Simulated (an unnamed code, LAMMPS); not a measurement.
## Liquid carbon at 5000 K (142 atoms): cost and accuracy of settings

One fixed geometry of liquid carbon at 5000 K (142 atoms) is solved on a ladder of settings. A setting counts as converged where the r.m.s. difference of forces stays under 1 % of the r.m.s. force.

Calculated with the unnamed code; Kohn-Sham DFT, PBE, PAW (set soft_2), plane waves.

This is a report of a sequence of runs, with most program output left out.

## 1. The structure

The cell holds 142 atoms: 142 C. Cell: a = 11.239 Å, b = 11.239 Å, c = 11.239 Å, α = 90.0°, β = 90.0°, γ = 90.0°. 142 atoms (142 C) placed at random at 2 g/cm³, melted at 6000 K for 10 ps at fixed volume with the Erhart-Albe potential (Erhart and Albe, Phys. Rev. B 71, 035211 (2005)). Snapshot at the end of a hold of 5 ps at 5000 K and fixed volume.

What the set-up can't give: The starting topology of bonds comes from the classical model, and needn't be the one that DFT or experiment would give. Only the Γ point is sampled, in a cell whose shortest periodic width is 11 Å.

## 2. The classical run that made the cell

A classical potential makes the cell.

This step: classical MD, Erhart-Albe potential (Erhart and Albe, Phys. Rev. B 71, 035211 (2005)) (LAMMPS 22 Jul 2025 - Update 4).

in.lmp reads:

```
# melt-quench of C142
units metal
atom_style atomic
boundary p p p
region box block 0 11.2389 0 11.2389 0 11.2389
create_box 1 box
mass 1 12.0110   # C
create_atoms 1 random 142 97057 NULL overlap 1.55 maxtry 2000
pair_style tersoff
pair_coeff * * SiC_Erhart-Albe.tersoff C
neigh_modify delay 0 every 1 check yes
thermo_style custom step time temp pe press density
thermo_modify norm yes
timestep 0.0005
thermo 100
min_style cg
minimize 1e-4 1e-4 200 2000
reset_timestep 0
velocity all create 6000 97058 mom yes dist gaussian
fix lim all nve/limit 0.05
fix lan all langevin 6000 6000 0.05 97059 zero yes
thermo 500
run 1000 post no
unfix lim
unfix lan
thermo 3333
fix md all nvt temp 6000 6000 0.05
run 20000 post no
unfix md
thermo 2000
fix md all nvt temp 6000 5000 0.05
run 6000 post no
unfix md
compute msd all msd com yes
thermo 2500
fix md all nvt temp 5000 5000 0.05
run 10000 post no
print "== T5000: mean square displacement over the hold $(c_msd[4]:%.2f) A^2"
unfix md
uncompute msd
write_dump all custom T5000.dump id type xs ys zs modify sort id
```

Command:

```sh
> lmp -in in.lmp -log none -nocite
```

## 3. Plane-wave single point

This run is the reference for what follows, at a cutoff of 420 eV.

input.yaml reads:

```yaml
crystal:
  lattice:
    - [11.2389, 0.0, 0.0]
    - [0.0, 11.2389, 0.0]
    - [0.0, 0.0, 11.2389]
  atoms:
    - { symbol: C, position: [0.96886, 0.29774, 0.52709] }
    - { symbol: C, position: [0.70172, 0.6047, 0.56674] }
    - { symbol: C, position: [0.7452, 0.66795, 0.81372] }
    - { symbol: C, position: [0.17661, 0.99909, 0.422] }
    - { symbol: C, position: [0.64099, 0.929, 0.5] }
    - { symbol: C, position: [0.56644, 0.98469, 0.62064] }
    - { symbol: C, position: [0.03241, 0.00453, 0.22598] }
    - { symbol: C, position: [0.12056, 0.89886, 0.9487] }
    - { symbol: C, position: [0.94535, 0.7611, 0.67311] }
    - { symbol: C, position: [0.39897, 0.56365, 0.41211] }
    - { symbol: C, position: [0.17036, 0.50963, 0.36806] }
    - { symbol: C, position: [0.26414, 0.56768, 0.93204] }
    - { symbol: C, position: [0.99616, 0.46, 0.12715] }
    - { symbol: C, position: [0.16031, 0.09833, 0.81916] }
    - { symbol: C, position: [0.52343, 0.41326, 0.61477] }
    - { symbol: C, position: [0.13771, 0.95003, 0.66314] }
    - { symbol: C, position: [0.50074, 0.88688, 0.01488] }
    - { symbol: C, position: [0.41451, 0.2686, 0.11148] }
    - { symbol: C, position: [0.88649, 0.58103, 0.43082] }
    - { symbol: C, position: [0.31088, 0.00579, 0.35284] }
    - { symbol: C, position: [0.09161, 0.78144, 0.24849] }
    - { symbol: C, position: [0.27258, 0.76242, 0.40625] }
    - { symbol: C, position: [0.7088, 0.13139, 0.32085] }
    - { symbol: C, position: [0.12733, 0.92561, 0.2878] }
    - { symbol: C, position: [0.07587, 0.73931, 0.11436] }
    - { symbol: C, position: [0.54493, 0.43288, 0.01346] }
    - { symbol: C, position: [0.81278, 0.57058, 0.86547] }
    - { symbol: C, position: [0.54534, 0.61333, 0.69813] }
    - { symbol: C, position: [0.80996, 0.63087, 0.16422] }
    - { symbol: C, position: [0.99146, 0.55472, 0.69718] }
    - { symbol: C, position: [0.78424, 0.0024, 0.2917] }
    - { symbol: C, position: [0.33634, 0.87368, 0.69169] }
    [... 104 atom lines left out ...]
    - { symbol: C, position: [0.54756, 0.96194, 0.32804] }
    - { symbol: C, position: [0.843, 0.7792, 0.30251] }
    - { symbol: C, position: [0.33401, 0.0719, 0.22553] }
    - { symbol: C, position: [0.24806, 0.46324, 0.02062] }
    - { symbol: C, position: [0.78149, 0.8844, 0.48532] }
    - { symbol: C, position: [0.27707, 0.32803, 0.62049] }
kpoints:
  mp_grid: { grid: [1, 1, 1] }
hamiltonian:
  xc: pbe
scf:
  occupations: { method: gaussian, width: 0.025 }
output:
  forces: true
  stress: true
  populations: true
  dos:
    method: { smearing: { sigma: 0.15 } }
    de: 0.1
    projected: { site_lists: { C: [C] } }
  eigenvalues: true
  write_density: true
  write_potential: true
  volumetric_format: npy
  elf: true
```

Command:

```sh
> dft run input.yaml --threads 4 --pin off --max-ram 8192MiB --backend cpu --events-out ev --progress --plain --runs-dir out
```

Run time: 35 s. Hardware: 4 threads of Arm Neoverse V1, shared host; peak memory 2 GiB.

Numbers from this run:

- free energy: -35418.9845 eV
- free energy per atom: -249.4295 eV/atom
- SCF cycles: 14
- pressure: -23.16 GPa
- r.m.s. force component: 2.47 eV/Å
- longest force: 9.254 eV/Å
- Fermi energy: 5.511 eV
- levels partly filled by over 2 per cent: 3
- spilling of the projection: 0.008343

The r.m.s. force component of 2.5 eV/Å and the pressure of -23 GPa set the scale for the differences below.

## 4. Cutoff 600 eV

A higher cutoff tests whether the basis of the reference is converged. It goes from 420 to 600 eV.

input.yaml: that of step 3 with these lines changed.

```diff
@@ -22,5 +22,3 @@
   eigenvalues: true
-  write_density: true
-  write_potential: true
-  volumetric_format: npy
-  elf: true
+basis:
+  ecutwfc: "600 eV"
```

Wall time 52 s (4 threads); peak memory 3 GiB; 3.4 min of CPU time.

Forces differ from the reference by 1.4 meV/Å r.m.s., 0.057 % of their size, well within a tolerance of 1 %; the energy by -3.2 meV/atom. It took 52 s and 14 cycles; the reference's time can't be set against it, since the two runs asked for unlike analyses.

## 5. Support functions high

The cell is solved in localised support functions.

This step: Kohn-Sham DFT, PBE, PAW (set soft_2), localised support functions (high) (unnamed code).

input.yaml: that of step 4 with these lines changed.

```diff
@@ -13,2 +13,4 @@
   occupations: { method: gaussian, width: 0.025 }
+  eigensolver: { kind: { support_functions: { accuracy: high } } }
+  max_iter: 150
 output:
@@ -22,3 +24 @@
   eigenvalues: true
-basis:
-  ecutwfc: "600 eV"
```

Elapsed: 12 min, on 4 threads; peak memory 7 GiB.

The program notes that the band table was not solved further than the SCF left it, no search for missed states was made and it switched symmetry off.

Keys that differ from the reference: support_functions.accuracy = "high" and scf.max_iter = 150.

Forces differ from the reference by 1.4 meV/Å r.m.s., 0.055 % of their size, well within a tolerance of 1 %; the energy by -3.6 meV/atom. It took 12 min and 30 cycles; the reference's time can't be set against it, since the two runs asked for unlike analyses.

## 6. Functional RPBE

This functional strengthens the gradient correction of exchange, which tends to weaken binding against PBE.

This step: Kohn-Sham DFT, RPBE, PAW (set soft_2), plane waves (unnamed code).

input.yaml, the sections that differ from step 5:

```yaml
hamiltonian:
  xc: rpbe
scf:
  occupations: { method: gaussian, width: 0.025 }
output:
  forces: true
  stress: true
  populations: true
  dos:
    method: { smearing: { sigma: 0.08 } }
    de: 0.1
    projected: { site_lists: { C: [C] } }
  eigenvalues: true
# crystal, kpoints: as in step 5
```

Wall time 33 s (4 threads); peak memory 2 GiB; 2.1 min of CPU time.

Forces differ from the reference by 51 meV/Å r.m.s., 2.1 % of their size; the pressure by +3.4 GPa.

## 7. Functional BLYP

BLYP pairs Becke exchange with LYP correlation, a common choice for molecules and liquids; it tends to underbind solids.

This step: Kohn-Sham DFT, BLYP, PAW (set soft_2), plane waves (unnamed code).

input.yaml: that of step 6 with these lines changed.

```diff
@@ -10,3 +10,3 @@
 hamiltonian:
-  xc: rpbe
+  xc: blyp
 scf:
@@ -16,3 +16,3 @@
   stress: true
-  populations: true
+  populations: intrinsic
   dos:
```

Wall time 35 s (4 threads); peak memory 2 GiB; 2.3 min of CPU time.

Forces differ from the reference by 110 meV/Å r.m.s., 4.5 % of their size; the pressure by +3.9 GPa.

## 8. Support functions low

This step: Kohn-Sham DFT, PBE, PAW (set soft_2), localised support functions (low) (unnamed code).

input.yaml, the sections that differ from step 7:

```yaml
hamiltonian:
  xc: pbe
scf:
  occupations: { method: gaussian, width: 0.025 }
  eigensolver: { kind: { support_functions: { accuracy: low } } }
  max_iter: 150
output:
  forces: true
  stress: true
  populations: true
  dos:
    method: { smearing: { sigma: 0.08 } }
    de: 0.1
    projected: { site_lists: { C: [C] } }
  eigenvalues: true
# crystal, kpoints: as in step 7
```

Wall time 2.8 min (4 threads); peak memory 2.8 GiB.

Keys that differ from the reference: support_functions.accuracy = "low" and scf.max_iter = 150.

Forces differ from the reference by 1.7 meV/Å r.m.s., 0.068 % of their size, well within a tolerance of 1 %; the energy by -3.6 meV/atom. It took 2.8 min and 17 cycles; the reference's time can't be set against it, since the two runs asked for unlike analyses.

## 9. Dispersion D3(BJ)+ATM

Semilocal functionals miss long-range dispersion, so a term for it is added. Such a term doesn't depend on the density, so the levels stay.

This step: Kohn-Sham DFT, PBE+D3(BJ) with three-body term, PAW (set soft_2), plane waves (unnamed code).

input.yaml: that of step 8 with these lines changed.

```diff
@@ -11,6 +11,5 @@
   xc: pbe
+  dispersion: d3bjatm
 scf:
   occupations: { method: gaussian, width: 0.025 }
-  eigensolver: { kind: { support_functions: { accuracy: low } } }
-  max_iter: 150
 output:
```

Elapsed: 36 s, on 4 threads; peak memory 2 GiB.

Forces differ from the reference by 41 meV/Å r.m.s., 1.7 % of their size; the pressure by -1.3 GPa.

## 10. Another setting: basis.ecutwfc = "450 eV" and scf.initial_density.chi_scale = 0.3

Changed here: basis.ecutwfc = "450 eV" and scf.initial_density.chi_scale = 0.3.

This step: Kohn-Sham DFT, PBE, PAW (set soft_2), plane waves (unnamed code).

input.yaml, the sections that differ from step 9:

```yaml
hamiltonian:
  xc: pbe
scf:
  occupations: { method: gaussian, width: 0.025 }
  initial_density: { chi_scale: 0.3 }
output:
  forces: true
  stress: true
  populations: true
  dos:
    method: { smearing: { sigma: 0.1 } }
    de: 0.1
    projected: { site_lists: { C: [C] } }
  eigenvalues: true
basis:
  ecutwfc: "450 eV"
# crystal, kpoints: as in step 9
```

Elapsed: 37 s, on 4 threads; peak memory 2.1 GiB.

Forces differ from the reference by 1.2 meV/Å r.m.s., 0.048 % of their size, well within a tolerance of 1 %; the energy by -2.3 meV/atom.

## 11. All settings compared

Each row is set against the plane-wave reference (Kohn-Sham DFT, PBE, PAW (set soft_2), plane waves; r.m.s. force component 2.47 eV/Å). Energies are set beside the reference only for runs with its functional, potentials and electron count. The program adds a Pulay correction for the finite basis to its stress, so pressure follows the cutoff otherwise than in a code without one. Times are for 4 threads of Arm Neoverse V1, shared host. The reference's time includes ELF and grids, which some other runs skip.

```csv
run,"Δ force, r.m.s. (meV/Å)",share of r.m.s. force (%),Δ energy (meV/atom),Δ pressure (GPa),cycles,time,host memory (GiB)
reference,-,-,-,-,14,35 s,2.0
cutoff 600 eV,1.40,0.0565,-3.19,-0.0047,14,52 s,3.0
support functions high,1.37,0.0554,-3.58,-0.0132,30,12 min,7.0
functional RPBE,51.5,2.08,-,3.41,14,33 s,2.0
functional BLYP,110,4.46,-,3.92,15,35 s,2.0
support functions low,1.68,0.0681,-3.59,-0.0074,17,2.8 min,2.8
dispersion D3(BJ)+ATM,40.9,1.66,-,-1.33,14,36 s,2.0
basis.ecutwfc = "450 eV" and scf.initial_density.chi_scale = 0.3,1.18,0.0478,-2.26,0.0053,16,37 s,2.1
```

## 12. What the reference run shows

With the settings judged, the reference run is read for its physics.

Neighbours are counted within 1.85 Å (C-C).

Length of the force by element and coordination:

```csv
element,coordination,atoms,mean length of the force (eV/Å),spread,least,most
C,all,142,3.90,1.77,0.425,9.25
C,1,1,0.996,0,0.996,0.996
C,2,15,4.28,1.41,2.23,7.93
C,3,121,3.88,1.79,0.425,9.25
C,4,5,3.69,1.56,1.82,6.27
```

The mean of these charges, 0.033 e, is only the charge that the projection spills.

Löwdin charges by element and coordination (they lack the spilled electrons, 0.033 e an atom on average):

```csv
element,coordination,atoms,mean charge (e),spread,least,most
C,all,142,0.0334,0.041,-0.085,0.141
C,1,1,-0.0154,0,-0.0154,-0.0154
C,2,15,-0.0079,0.0378,-0.0727,0.0803
C,3,121,0.0375,0.0386,-0.085,0.141
C,4,5,0.0683,0.007,0.0585,0.0768
```

States in the cell by windows of 1 eV, zero at the Fermi level; the larger projections on atomic orbitals stand beside the total:

```csv
from (eV),to (eV),total,C p,C s
-10,-9,27.3,19.7,7.4
-9,-8,28.9,23.5,5.1
-8,-7,42.0,37.1,4.5
-7,-6,48.6,44.7,3.4
-6,-5,45.2,42.1,2.8
-5,-4,34.8,32.4,2.2
-4,-3,31.0,28.6,2.2
-3,-2,36.2,33.4,2.6
-2,-1,36.7,33.6,2.8
-1,0,41.6,37.4,3.7
0,1,41.5,37.1,3.8
1,2,36.1,32.0,3.4
2,3,30.9,26.9,3.2
3,4,29.6,25.1,3.5
4,5,17.5,13.2,3.2
```

Between -20 and -10 eV lie 195 more states.

The levels nearest the highest filled one (over half full), pooled over k-points and spins:

```csv
level less the highest filled one (eV),occupation
-0.246,2
-0.217,2
-0.133,2
-0.112,2
-0.0213,1.93
0,1.44
0.0187,0.635
0.0732,0
0.105,0
0.157,0
0.192,0
0.238,0
```

Electrostatic potential energy in the ab plane at fractional z = 0.416, with atoms of C within 0.2 Å of it. With pseudopotentials it is smooth inside the atoms' cores, unlike the true potential.

Ten even steps from '0' (-56 eV) to '9' (10 eV), each cell a mean:
```
99985126888862379999999999999999
99998788999830058999999987789999
99999999999864589999999985468999
99999999888633799999999987679999
99999997336400699999999999999999
99999984004655899999999999999999
99999997447898878999999999998889
88999999999998656899999999998778
99999998899988878999999999976689
99999974368622689999999999830169
99998751058400489999999999841379
99997456688855799999999999975689
99998778999988789996347999851269
68988899999888779982005888851266
05875789997446899996347745787740
26876799985003899999999744799851
89998888997436999999999988999988
99998657899889999999999999999999
99998767999999999999999999999999
55774368999999999999999999999988
00440048999999999999999999999985
22563379999999999999999999999996
88887568988999999999999999999999
99984005877898899999999999999999
```
Columns run along a (11.2 Å; values clipped at the 3rd and 97th percentile), rows up along b (11.2 Å). Atoms in or near the plane, at fractional coordinates: C at (0.18, 0.00), C at (0.40, 0.56), C at (0.89, 0.58), C at (0.27, 0.76), C at (0.15, 0.14), C at (0.64, 0.43), C at (0.99, 0.37), C at (0.37, 0.34), C at (0.39, 0.81), C at (0.02, 0.13), C at (0.42, 0.93).

(Part 1 of 2 ends here.)

[Logs are printed without paths, hosts, clocks, repeated set-up lines and the standing remarks that a program may print on its own settings, such as how far it seeks lower states.]

[Hosts, paths, dates, database ids (printed as entryN), source tags and the programs' standing remarks are cut or masked in the printed files.]
